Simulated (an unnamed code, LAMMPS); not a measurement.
# Which site? N in place of O in amorphous 37HfO2-63TiO2 (mol %) (90 atoms), part 2 of 3

Aim: make N in place of O at several sites of amorphous 37HfO2-63TiO2 (mol %) (90 atoms), relax each, and compare their energies.

unnamed code; Kohn-Sham DFT, RPBE, PAW (set soft_2), plane waves.

The cell: 11 Hf, 19 Ti and 60 O. The quench rate of 200 K/ps is many orders above laboratory rates. The network of bonds at the start is that of the classical potential that made the cell. The Brillouin zone is sampled at Γ only, in a cell whose shortest periodic width is 11 Å. Spin–orbit coupling is left out.

So far. Step 2 (Single point at the start): The r.m.s. force at the start is 0.64 eV/Å. Step 3 (Relaxation): The relaxation converged after 10 steps, 3.32 eV below its start, with a largest force component of 0.039 eV/Å.

## 4. Single point at the relaxed geometry

The electronic structure is read at the final geometry, in a run of its own.

File input.yaml:

```yaml
crystal:
  lattice:
    - [10.61811, 0.0, 0.0]
    - [0.0, 10.61811, 0.0]
    - [0.0, 0.0, 10.61811]
  atoms:
    - { symbol: Hf, position: [0.51096, 0.85274, 0.35532] }
    - { symbol: Hf, position: [0.08528, 0.96891, 0.21131] }
    - { symbol: Hf, position: [0.37714, 0.69679, 0.82486] }
    - { symbol: Hf, position: [0.421, 0.18014, 0.51544] }
    - { symbol: Hf, position: [0.57969, 0.79137, 0.03945] }
    - { symbol: Hf, position: [0.69786, 0.70357, 0.64951] }
    [... 78 atom lines left out ...]
    - { symbol: O, position: [0.61098, 0.03602, 0.85983] }
    - { symbol: O, position: [0.42155, 0.99481, 0.45595] }
    - { symbol: O, position: [0.21138, 0.59254, 0.13145] }
    - { symbol: O, position: [0.35776, 0.13264, 0.93884] }
    - { symbol: O, position: [0.29206, 0.3528, 0.13253] }
    - { symbol: O, position: [0.66317, 0.52271, 0.60425] }
kpoints:
  mp_grid: { grid: [1, 1, 1] }
hamiltonian:
  xc: rpbe
scf:
  occupations: { method: fixed }
output:
  forces: true
  stress: true
  populations: true
  dos:
    method: { smearing: { sigma: 0.08 } }
    de: 0.1
    projected: { site_lists: { Hf: [Hf], O: [O], Ti: [Ti] } }
  eigenvalues: true
  write_density: true
  write_potential: true
  volumetric_format: npy
  elf: true
```

Launch:

```
> dft run input.yaml --threads 4 --pin off --max-ram 8192MiB --backend cpu --events-out ev --progress --plain --runs-dir out
```

Numbers of over 12 decimals in the logs are rounded to 6 here.

Log:

```text
[...]
Crystal: 90 atoms, lattice volume = 1197.131 Å³
Basis set: ecut = 420 eV, 23439 PW (Γ), exchange–correlation on 144×144×144 points (8 copies of the dense FFT grid, shifted against one another)
Bands: 527, of which v1, the nominal top of the filled ones, is band 437 counted from 1 (436 counted from 0)
Symmetry: 1 space group operations
[...]
k-points: 1
[...]
SCF iter   1: F=—  HF=-254928.001759 eV  |F-HF|=—  |Δ(HF+E_count)|=         —  Δρ=5.95e-3  dr2=4.85e-1  ethr=1.77e-3  ⟨swp⟩=3.0  Hψ=1581  notcnv=0  defer=76
[...]
SCF iter  13: F=-254927.985950 eV  HF=-254927.985950 eV  |F-HF|=8.44e-10  |Δ(HF+E_count)|=   8.25e-8  Δρ=1.90e-6  dr2=5.19e-8  ethr=1.14e-11  ⟨swp⟩=8.0  Hψ=3036  notcnv=0
SCF 1 converged in 13 iterations: F = -254927.985950 eV  dr2 = 5.19e-8
[...]
SCF converged after 13 iterations
Free energy (F): -254927.985950 eV
[...]
Internal energy: -254927.985950 eV  (E = F + TS)
E sigma→0 (E₀):  -254927.985950 eV
Fermi energy:    7.783562 eV
[...]
--- Forces (eV/Å), atoms counted from 1 ---
  atom   1  Hf    -0.01271546    -0.01235578    -0.00527696
  atom   2  Hf     0.00252897     0.00144068     0.00620781
  atom   3  Hf     0.01210774     0.00008629     0.01510044
  atom   4  Hf    -0.00163228     0.00697876     0.00298838
  atom   5  Hf     0.00627183    -0.01502271     0.01131703
  atom   6  Hf    -0.00830478     0.00856377    -0.00888439
  atom   7  Hf     0.00668044    -0.01252297    -0.00589142
  atom   8  Hf    -0.00714247    -0.01223659    -0.03027009
  atom   9  Hf     0.00413434     0.03872988     0.01772373
  atom  10  Hf    -0.00165001     0.00944785     0.00605781
  atom  11  Hf     0.01585683     0.00599404     0.00824125
  atom  12  Ti     0.01312094    -0.02060257     0.00098656
  atom  13  Ti    -0.00081354    -0.00737789     0.01250274
  atom  14  Ti     0.00101944     0.01431922    -0.00887845
[...]
atom  89  O      0.00888127    -0.00590777     0.00684198
  atom  90  O      0.00061006    -0.01732730    -0.00145882
  max |Σ_I F_I| component: 1.16e-4 eV/Å
--- Stress (GPa, compression-positive) ---
        1.028242       1.454116      -0.161541
        1.454116       1.132393       1.356301
       -0.161541       1.356301       0.200889
  P = ⅓ Tr σ = 0.7872 GPa (7.872 kbar)
--- Band table (eV) ---
[...]
--- Löwdin populations: 90 sites ---
  site symbol       q [e]
     0     Hf     24.5060
     1     Hf     24.5660
     2     Hf     24.5425
[...]
89      O      6.6510
  spilling = 0.003078 (of n_electrons = 874.000000)
```

The job ended after 35 s (4 threads of Arm Neoverse V2, shared host; peak memory 1.8 GiB).

The run gave:

```
free energy                                      : -254927.9860 eV
free energy per atom                             : -2832.5332 eV/atom
SCF cycles                                       : 13
pressure                                         : 0.7872 GPa
r.m.s. force component                           : 0.00896 eV/Å
longest force                                    : 0.04279 eV/Å
Fermi energy                                     : 7.784 eV
gap (highest filled to lowest empty level) : 2.861 eV
spilling of the projection                       : 0.003078
```

Löwdin charges by element and coordination (they lack the spilled electrons, 0.030 e an atom on average):

| element | coordination | atoms | mean charge (e) | spread | least | most |
| --- | --- | --- | --- | --- | --- | --- |
| Hf | all | 11 | 1.47 | 0.0206 | 1.43 | 1.50 |
| Hf | 6 | 5 | 1.48 | 0.0177 | 1.46 | 1.50 |
| Hf | 7 | 6 | 1.47 | 0.0227 | 1.43 | 1.50 |
| O | all | 60 | -0.656 | 0.0469 | -0.752 | -0.548 |
| O | 2 | 20 | -0.608 | 0.0315 | -0.661 | -0.548 |
| O | 3 | 35 | -0.675 | 0.0282 | -0.727 | -0.588 |
| O | 4 | 5 | -0.721 | 0.0261 | -0.752 | -0.690 |
| Ti | all | 19 | 1.36 | 0.0226 | 1.32 | 1.40 |
| Ti | 4 | 5 | 1.37 | 0.0071 | 1.36 | 1.38 |
| Ti | 5 | 11 | 1.36 | 0.0286 | 1.32 | 1.40 |
| Ti | 6 | 3 | 1.36 | 0.0088 | 1.36 | 1.38 |

Density of states as counts of states in windows of 1 eV (from the Fermi level), total and the larger projections:

| from (eV) | to (eV) | total | O p | Ti d | Hf d | Hf f | O s |
| --- | --- | --- | --- | --- | --- | --- | --- |
| -18 | -17 | 10.4 | 0.0 | 0.2 | 0.2 | 0.0 | 7.8 |
| -17 | -16 | 76.0 | 0.2 | 3.1 | 3.4 | 0.2 | 63.2 |
| -16 | -15 | 33.6 | 0.1 | 1.6 | 1.0 | 0.1 | 29.2 |
| -15 | -11 | 0.0 | 0.0 | 0.0 | 0.0 | 0.0 | 0.0 |
| -11 | -10 | 147.8 | 0.4 | 0.0 | 0.0 | 147.1 | 0.2 |
| -10 | -9 | 6.2 | 0.0 | 0.0 | 0.0 | 6.1 | 0.0 |
| -9 | -5 | 0.0 | 0.0 | 0.0 | 0.0 | 0.0 | 0.0 |
| -5 | -4 | 29.5 | 20.8 | 3.6 | 2.9 | 0.0 | 0.2 |
| -4 | -3 | 92.5 | 66.2 | 15.1 | 7.3 | 0.1 | 0.4 |
| -3 | -2 | 81.0 | 63.2 | 10.5 | 4.0 | 0.1 | 0.6 |
| -2 | -1 | 84.6 | 72.4 | 6.8 | 2.9 | 0.1 | 0.6 |
| -1 | 0 | 70.1 | 64.5 | 2.9 | 1.3 | 0.1 | 0.4 |
| 0 | 1 | 2.2 | 2.0 | 0.1 | 0.0 | 0.0 | 0.0 |
| 1 | 2 | 0.0 | 0.0 | 0.0 | 0.0 | 0.0 | 0.0 |
| 2 | 3 | 5.2 | 0.4 | 4.4 | 0.2 | 0.0 | 0.0 |
| 3 | 4 | 62.8 | 7.5 | 50.4 | 2.6 | 0.0 | 0.7 |
| 4 | 5 | 60.8 | 10.2 | 39.9 | 6.6 | 0.0 | 1.8 |

The curve was stored every 0.10 eV, coarse against its broadening of 0.08 eV, so these counts are rough.

With fixed occupations the program's Fermi level is the highest filled level; weight inside the gap is the broadening of levels at its edges.

The stored curve holds about 634 of the 874 electrons; the rest, give or take the few that broadening carries across the Fermi level, lie in deeper levels below its range.

The levels nearest the highest filled one (over half full), pooled over k-points and spins:

| level less the highest filled one (eV) | occupation |
| --- | --- |
| -0.211 | 2 |
| -0.208 | 2 |
| -0.143 | 2 |
| -0.130 | 2 |
| -0.0814 | 2 |
| 0 | 2 |
| 2.86 | 0 |
| 2.92 | 0 |
| 2.98 | 0 |
| 3.00 | 0 |
| 3.01 | 0 |
| 3.05 | 0 |

Valence density in the bc plane at fractional x = 0.361, with atoms of Hf and Ti and O within 0.2 Å of it. It is the smooth field of the valence electrons, not physical close to the nuclei.

Values in e/Å³, 13 rows by 16 columns, each cell a mean:
```
 0  3  5  1  0  0  0  1  1  0  0  0  0  0  1  0
 0  1  2  0  0  0  0  4  4  1  4  9  1  0  1  0
 0  0  0  0  0  0  1  1  1  0  7 16  2  0  0  0
 0  1  0  0  0  1  2  1  0  1  1  1  1  4  2  0
 0  0  0  0  0  0  0  0  1  2  1  0  1  3  1  0
 0  0  1  2  0  0  0  0  0  0  0  0  0  0  0  0
 1  0  3  3  0  0  0  0  0  0  0  1  1  0  0  1
 1  0  0  0  0  0  0  0  1  0  0  3  5  1  0  1
 0  0  0  0  0  0  0  2  4  1  0  0  1  0  0  0
 0  0  0  2  1  0  0  0  1  0  0  0  0  0  0  0
 0  0  0  0  0  1  0  0  0  0  0  0  0  0  0  0
 2  0  0  0  0  1  1  3  4  1  0  0  0  0  1  4
 3  0  0  0  0  0  0  4  5  1  1  1  0  0  1  5
```
Columns run along b (10.6 Å), rows up along c (10.6 Å). Atoms in or near the plane, at fractional coordinates: Hf at (0.70, 0.82), Ti at (0.97, 0.06), Ti at (0.50, 0.07), O at (0.49, 0.88), O at (0.84, 0.69), O at (0.75, 0.42), O at (0.13, 0.94).

ELF in the bc plane at fractional x = 0.361, with atoms of Hf and Ti and O within 0.2 Å of it. It is the smooth field of the valence electrons, not physical close to the nuclei.

Ten even steps from '_' (0.00) to '@' (0.84), each cell a mean:
```
..==@@%%%%@@%%++________::======::..--**##**--__::**%%**--..
..++@@##++@@@@++..____--##@@@@@@%%==....::::..__==%%@@@@##::
__==%%@@@@@@##--______==%%@@****@@**..==####**::::##%%%%**::
__..--==++==--..______::**@@%%%%@@==--%%@@@@@@++..::----::__
__........______....____::--++**==..::%%@@@@@@==..::....____
..==++++==..__..----..--++==......::::==##%%++--**%%%%**::__
::##@@@@##--__--****--==****::::**%%##==....::##@@##%%@@++__
::**%%@@##--..--##%%++::----..++@@@@@@%%--__--%%@@**%%@@++__
__--++**==..__::++**==..____..##@@@@@@%%--__::##@@@@@@##--__
____......::..........______..==##%%##++..____::--==--..____
--..__..++##**--____......______..::::..__......____......::
%%**::::##%%##==..__......______________--**##**--......--##
@@%%==..==++==::..____________......__..##@@@@@@%%--..::**@@
@@%%==......::::::..____..--++++==::__::%%@@++**@@++..::##@@
##++::__....::::..______==%%@@@@%%**::..##@@%%%%@@++....++##
::..______......______..++@@@@**%%@@==__--##@@@@##--____..--
__________..::--::______==%%@@@@@@%%++____::====::__________
__________::++++==..____..--##%%%%**::______________________
__..::::__..==++--..----..__..::::..________________..::::..
__..----..__......++%%##++..________________________..::::..
::....::..____..++%%@@%%++::==**--__________________....::--
##--__________..==##%%##--++**++##--..--==--..________--**++
##++..::--::____..==++--..**++::**----##%%##==________++**--
**::==%%@@%%++..____..____--****==..==%%@@%%++..__..::::++**
```
Columns run along b (10.6 Å), rows up along c (10.6 Å). Atoms in or near the plane, at fractional coordinates: Hf at (0.70, 0.82), Ti at (0.97, 0.06), Ti at (0.50, 0.07), O at (0.49, 0.88), O at (0.84, 0.69), O at (0.75, 0.42), O at (0.13, 0.94).

Filled and empty levels are parted by 2.86 eV (at Γ alone); a semilocal functional tends to put such gaps too low. In a disordered cell it changes from sample to sample, and tail or defect levels can set it. Mean Löwdin charges: Hf +1.47, O -0.66, Ti +1.36 e (they miss 0.31 % of the electrons, so they add up to more than the cell's charge). The largest share in the top eV of filled states is O p (93 % of the projected weight), and in the lowest eV of empty states Ti d (83 % of the projected weight).

## 5. N on a site of O, site O85

The site has 2 bonded neighbours (Ti2) at 1.83 Å on average, by cutoffs that count no bonds between two metal atoms or like ions. The change is made in the relaxed cell and the atoms are relaxed again, with spin allowed.

File input.yaml:

```yaml
crystal:
  lattice:
    - [10.61811, 0.0, 0.0]
    - [0.0, 10.61811, 0.0]
    - [0.0, 0.0, 10.61811]
  atoms:
    [... atom lines 1 to 81 left out ...]
    - { symbol: O, position: [0.01134, 0.83894, 0.07] }
    - { symbol: O, position: [0.48482, 0.37093, 0.55147] }
    - { symbol: O, position: [0.99038, 0.60651, 0.97929] }
    - { symbol: "N", position: [0.61098, 0.03602, 0.85983], spin: 0.6 }
    - { symbol: O, position: [0.42155, 0.99481, 0.45595] }
    - { symbol: O, position: [0.21138, 0.59254, 0.13145] }
    - { symbol: O, position: [0.35776, 0.13264, 0.93884] }
    [... atom lines 89 to 90 left out ...]
magnetization:
  spin_polarized: true
kpoints:
  mp_grid: { grid: [1, 1, 1] }
hamiltonian:
  xc: rpbe
scf:
  occupations: { method: fermi_dirac, width: 0.025 }
  lower_state_search: "off"
output:
  forces: true
  eigenvalues: true
relax:
  f_tol: 0.05
  max_steps: 90
```

Log:

```text
[...]
Crystal: 90 atoms, lattice volume = 1197.131 Å³
Basis set: ecut = 420 eV, 23439 PW (Γ), exchange–correlation on 144×144×144 points (8 copies of the dense FFT grid, shifted against one another)
Bands: 528, of which v1, the nominal top of the filled ones, is band 437 counted from 1 (436 counted from 0)
Symmetry: 1 space group operations
[...]
k-points: 1
[...]
Starting moments: Σ|m| = 1.8 μB on 3 of 90 sites
[...]
SCF iter   1: F=—  HF=-254783.283797 eV  |F-HF|=—  |Δ(HF+E_count)|=         —  Δρ=4.55e-2 (↑4.33e-2 ↓4.55e-2)  dr2=1.92e2  dr2_m=5.94e-1  M=0.011 μB ∫|m|=0.400 μB  β_m=0.30  ethr=3.10e-3  ⟨swp⟩=5.0  Hψ=3369  notcnv=0  defer=127
[...]
spin=Collinear: Resta preconditioning applied to the charge; magnetization (m = ρ↑ − ρ↓) channel mixes plain (no charge-response kernel on spin).
SCF iter   2: F=—  HF=-254755.690173 eV  |F-HF|=—  |Δ(HF+E_count)|=    2.76e1  Δρ=2.85e-2 (↑2.72e-2 ↓2.85e-2)  dr2=6.79e1  dr2_m=3.21e-1  M=0.012 μB ∫|m|=0.283 μB  β_m=0.30  ethr=3.10e-3  ⟨swp⟩=3.0  Hψ=2112  notcnv=0  defer=162
[...]
spin=Collinear: Kerker preconditioning applied to the charge; magnetization (m = ρ↑ − ρ↓) channel mixes plain (no charge-response kernel on spin).
SCF iter   3: F=—  HF=-254743.610973 eV  |F-HF|=—  |Δ(HF+E_count)|=    1.21e1  Δρ=1.77e-2 (↑1.54e-2 ↓1.77e-2)  dr2=1.75e1  dr2_m=2.16e-1  M=0.998 μB ∫|m|=1.039 μB  β_m=0.30  ethr=3.10e-3  ⟨swp⟩=2.5  Hψ=2119  notcnv=0  defer=158
[...]
SCF iter   8: F=—  HF=-254741.305471 eV  |F-HF|=—  |Δ(HF+E_count)|=   8.47e-2  Δρ=2.19e-3 (↑2.19e-3 ↓1.90e-3)  dr2=2.33e-1  dr2_m=2.49e-2  M=1.000 μB ∫|m|=1.079 μB  β_m=0.30  ethr=4.22e-5  ⟨swp⟩=3.5  Hψ=1602  notcnv=0  defer=161
[...]
spin-set hold released at iteration 8 (site moments contracting): the magnetisation degrees of freedom join the quasi-Newton model from the next iteration; the mixer history was flushed
SCF iter   9: F=—  HF=-254741.349877 eV  |F-HF|=—  |Δ(HF+E_count)|=   4.44e-2  Δρ=1.73e-3 (↑1.73e-3 ↓1.54e-3)  dr2=2.01e-1  dr2_m=1.53e-2  M=1.000 μB ∫|m|=1.091 μB  β_m=0.65  ethr=2.67e-5  ⟨swp⟩=1.5  Hψ=1319  notcnv=0  defer=161
[...]
SCF iter  17: F=-254741.446288 eV  HF=-254741.446291 eV  |F-HF|=2.86e-6  |Δ(HF+E_count)|=   1.52e-6  Δρ=1.62e-5 (↑1.06e-5 ↓1.62e-5)  dr2=6.17e-6  dr2_m=7.56e-7  M=1.000 μB ∫|m|=1.172 μB  ethr=2.38e-9  ⟨swp⟩=3.0  Hψ=3270  notcnv=0
SCF 1 converged in 17 iterations: F = -254741.446288 eV  dr2 = 6.17e-6
[...]
relax step   1: F+E_penalty+E_count = -254741.44628793 eV  Δ(F+E_penalty+E_count) = +0.000e0 eV  max|allowed force component| = 1.392e0 eV/Å  Δτ_max = 0.0000 Å  (17 SCF iters, dr2 threshold 6.25e-5 eV, accepted)
[... from here on, the SCF cycles and remarks between the steps are left out ...]
relax step   2: F+E_penalty+E_count = -254741.54584223 eV  Δ(F+E_penalty+E_count) = -9.955e-2 eV  max|allowed force component| = 6.453e-1 eV/Å  Δτ_max = 0.0577 Å  (8 SCF iters, dr2 threshold 1.00e-4 eV, accepted)
relax step   3: F+E_penalty+E_count = -254741.58897572 eV  Δ(F+E_penalty+E_count) = -4.313e-2 eV  max|allowed force component| = 1.633e-1 eV/Å  Δτ_max = 0.0699 Å  (8 SCF iters, dr2 threshold 2.60e-5 eV, accepted)
relax step   4: F+E_penalty+E_count = -254741.61031624 eV  Δ(F+E_penalty+E_count) = -2.134e-2 eV  max|allowed force component| = 2.420e-1 eV/Å  Δτ_max = 0.0602 Å  (12 SCF iters, accepted)
relax step   5: F+E_penalty+E_count = -254741.63717092 eV  Δ(F+E_penalty+E_count) = -2.685e-2 eV  max|allowed force component| = 4.389e-1 eV/Å  Δτ_max = 0.1024 Å  (10 SCF iters, dr2 threshold 3.75e-6 eV, accepted)
relax step   6: F+E_penalty+E_count = -254741.66698188 eV  Δ(F+E_penalty+E_count) = -2.981e-2 eV  max|allowed force component| = 2.768e-1 eV/Å  Δτ_max = 0.0963 Å  (8 SCF iters, dr2 threshold 1.00e-4 eV, accepted)
relax step   7: F+E_penalty+E_count = -254741.72237631 eV  Δ(F+E_penalty+E_count) = -5.539e-2 eV  max|allowed force component| = 3.059e-1 eV/Å  Δτ_max = 0.1959 Å  (9 SCF iters, dr2 threshold 3.05e-5 eV, accepted)
relax step   8: F+E_penalty+E_count = -254741.75276121 eV  Δ(F+E_penalty+E_count) = -3.038e-2 eV  max|allowed force component| = 3.240e-1 eV/Å  Δτ_max = 0.1967 Å  (8 SCF iters, dr2 threshold 3.72e-5 eV, accepted)
relax step   9: F+E_penalty+E_count = -254741.81056870 eV  Δ(F+E_penalty+E_count) = -5.781e-2 eV  max|allowed force component| = 2.273e-1 eV/Å  Δτ_max = 0.0540 Å  (7 SCF iters, dr2 threshold 1.00e-4 eV, accepted)
relax step  10: F+E_penalty+E_count = -254741.82696438 eV  Δ(F+E_penalty+E_count) = -1.640e-2 eV  max|allowed force component| = 1.614e-1 eV/Å  Δτ_max = 0.0446 Å  (7 SCF iters, dr2 threshold 2.54e-5 eV, accepted)
relax step  11: F+E_penalty+E_count = -254741.80377427 eV  Δ(F+E_penalty+E_count) = +2.319e-2 eV  max|allowed force component| = 2.945e-1 eV/Å  Δτ_max = 0.0851 Å  (8 SCF iters, dr2 threshold 1.28e-5 eV, rejected (line search))
relax step  12: F+E_penalty+E_count = -254741.84346828 eV  Δ(F+E_penalty+E_count) = -1.650e-2 eV  max|allowed force component| = 6.416e-2 eV/Å  Δτ_max = 0.0372 Å  (12 SCF iters, accepted)
relax step  13: F+E_penalty+E_count = -254741.84527899 eV  Δ(F+E_penalty+E_count) = -1.811e-3 eV  max|allowed force component| = 6.857e-2 eV/Å  Δτ_max = 0.0066 Å  (9 SCF iters, accepted)
relax step  14: F+E_penalty+E_count = -254741.84649656 eV  Δ(F+E_penalty+E_count) = -1.218e-3 eV  max|allowed force component| = 2.763e-2 eV/Å  Δτ_max = 0.0038 Å  (8 SCF iters, accepted)
SCF converged after 8 iterations
Magnetization: 1.0000 μB (437.0000 up, 436.0000 down)
Absolute magnetization: 1.1175 μB (∫|ρ↑−ρ↓|, with the PAW one-centre terms)
[...]
Per-site moments (μB) at R_I (Å): [(3.665544512691416e-5, 0.846174), (0.000156529, 0.851005), (0.00206466, 0.863973), (1.2533173835616468e-6, 0.845110), (-0.0016611, 0.860885), [...]
Free energy (F): -254741.846497 eV
[...]
Internal energy: -254741.846497 eV  (E = F + TS)
E sigma→0 (E₀):  -254741.846497 eV
Fermi energy:    8.594361 eV
[...]
--- Forces (eV/Å), atoms counted from 1 ---
  atom   1  Hf    -0.00268511     0.00905004    -0.00171048
  atom   2  Hf     0.00087768     0.00349561     0.01129418
  atom   3  Hf    -0.00028043    -0.00294945    -0.00438606
  atom   4  Hf     0.01182184    -0.00560015     0.00593903
  atom   5  Hf    -0.02596788     0.01422094    -0.02292825
  atom   6  Hf     0.00320129     0.00573864    -0.00121686
  atom   7  Hf     0.00243556     0.00365341    -0.00012278
  atom   8  Hf     0.00286853     0.00190673    -0.00543406
  atom   9  Hf     0.00167571    -0.00375579    -0.01107638
  atom  10  Hf    -0.01255337     0.00794756    -0.01760645
  atom  11  Hf     0.00416192     0.00279144    -0.00210765
  atom  12  Ti     0.00194587    -0.00438212    -0.00499614
  atom  13  Ti    -0.01403740     0.01479886    -0.01355163
  atom  14  Ti     0.00076997    -0.00155508     0.00378412
[...]
atom  89  O      0.00442897    -0.00505758     0.00191844
  atom  90  O      0.00032720    -0.00432528     0.00095899
  max |Σ_I F_I| component: 7.55e-5 eV/Å
--- Band table (eV) ---
[...]
--- Relaxed structure (14 steps of the walk, 13 accepted, 0 SCFs on fresh bases) ---
  F+E_penalty+E_count = -254741.84649656 eV   max|allowed force component| = 2.763e-2 eV/Å
  atoms:
    - { symbol: Hf, position: [0.513572, 0.852030, 0.351927] }
    - { symbol: Hf, position: [0.085349, 0.969258, 0.211466] }
    - { symbol: Hf, position: [0.376026, 0.691734, 0.823706] }
    - { symbol: Hf, position: [0.422669, 0.178656, 0.512825] }
[...]
- { symbol: O, position: [0.661652, 0.521970, 0.604858] }
```

Elapsed: 11 min, on 4 threads; peak memory 3.2 GiB.

The relaxation converged after 14 steps, 0.400 eV below its start, with a largest force component of 0.028 eV/Å.

A closer look about the N atom, after relaxation: 11 atoms, nearest first, numbered in the order of the input, with positions taken from that point.

| atom | x | y | z | distance (Å) | bonds | moment (μB) |
| --- | --- | --- | --- | --- | --- | --- |
| N85 | 0.00 | 0.00 | 0.00 | 0.00 | 3 | 0.51 |
| Ti28 | -0.79 | -0.59 | -1.68 | 1.95 | 6 | 0.00 |
| Ti30 | -0.70 | 1.88 | 0.05 | 2.00 | 5 | 0.01 |
| O55 | -1.92 | -1.14 | 0.19 | 2.24 | 4 | 0.16 |
| Hf5 | -0.05 | -1.97 | 1.32 | 2.37 | 8 | 0.00 |
| O62 | 1.47 | -0.82 | 2.16 | 2.74 | 2 | 0.00 |
| O34 | -0.11 | -2.63 | -0.98 | 2.81 | 4 | 0.00 |
| O53 | -1.55 | 1.09 | -2.09 | 2.82 | 4 | 0.00 |
| O33 | -0.05 | 2.34 | 1.62 | 2.85 | 2 | 0.00 |
| O88 | -2.48 | 1.54 | 0.43 | 2.95 | 3 | 0.01 |
| O35 | 0.81 | -0.78 | -2.74 | 2.96 | 3 | 0.02 |

The column of bonds counts only the pairs O-Ti within 2.68 Å, O-Hf within 2.82 Å, Ti-N within 2.70 Å, Hf-N within 2.88 Å; other neighbours, such as metal atoms beside each other in a compound, aren't counted, and periodic images can show an atom twice.

The largest move is 0.68 Å, by N85.

## 6. N on a site of O, site O53

The site has 4 bonded neighbours (Hf2Ti2) at 2.26 Å on average. 

Input and log are left out; they have the form of those shown for this kind of step.

Run time: 6.1 min. Hardware: 4 threads of Arm Neoverse V2, shared host; peak memory 3.3 GiB; 24 min of CPU time.

The relaxation converged after 8 steps, 0.157 eV below its start, with a largest force component of 0.037 eV/Å.

(Continued in part 3 of 3.)

[Logs are printed without paths, hosts, clocks, repeated set-up lines and the standing remarks that a program may print on its own settings, such as how far it seeks lower states.]

[Hosts, paths, dates, database ids (printed as entryN), source tags and the programs' standing remarks are cut or masked in the printed files.]
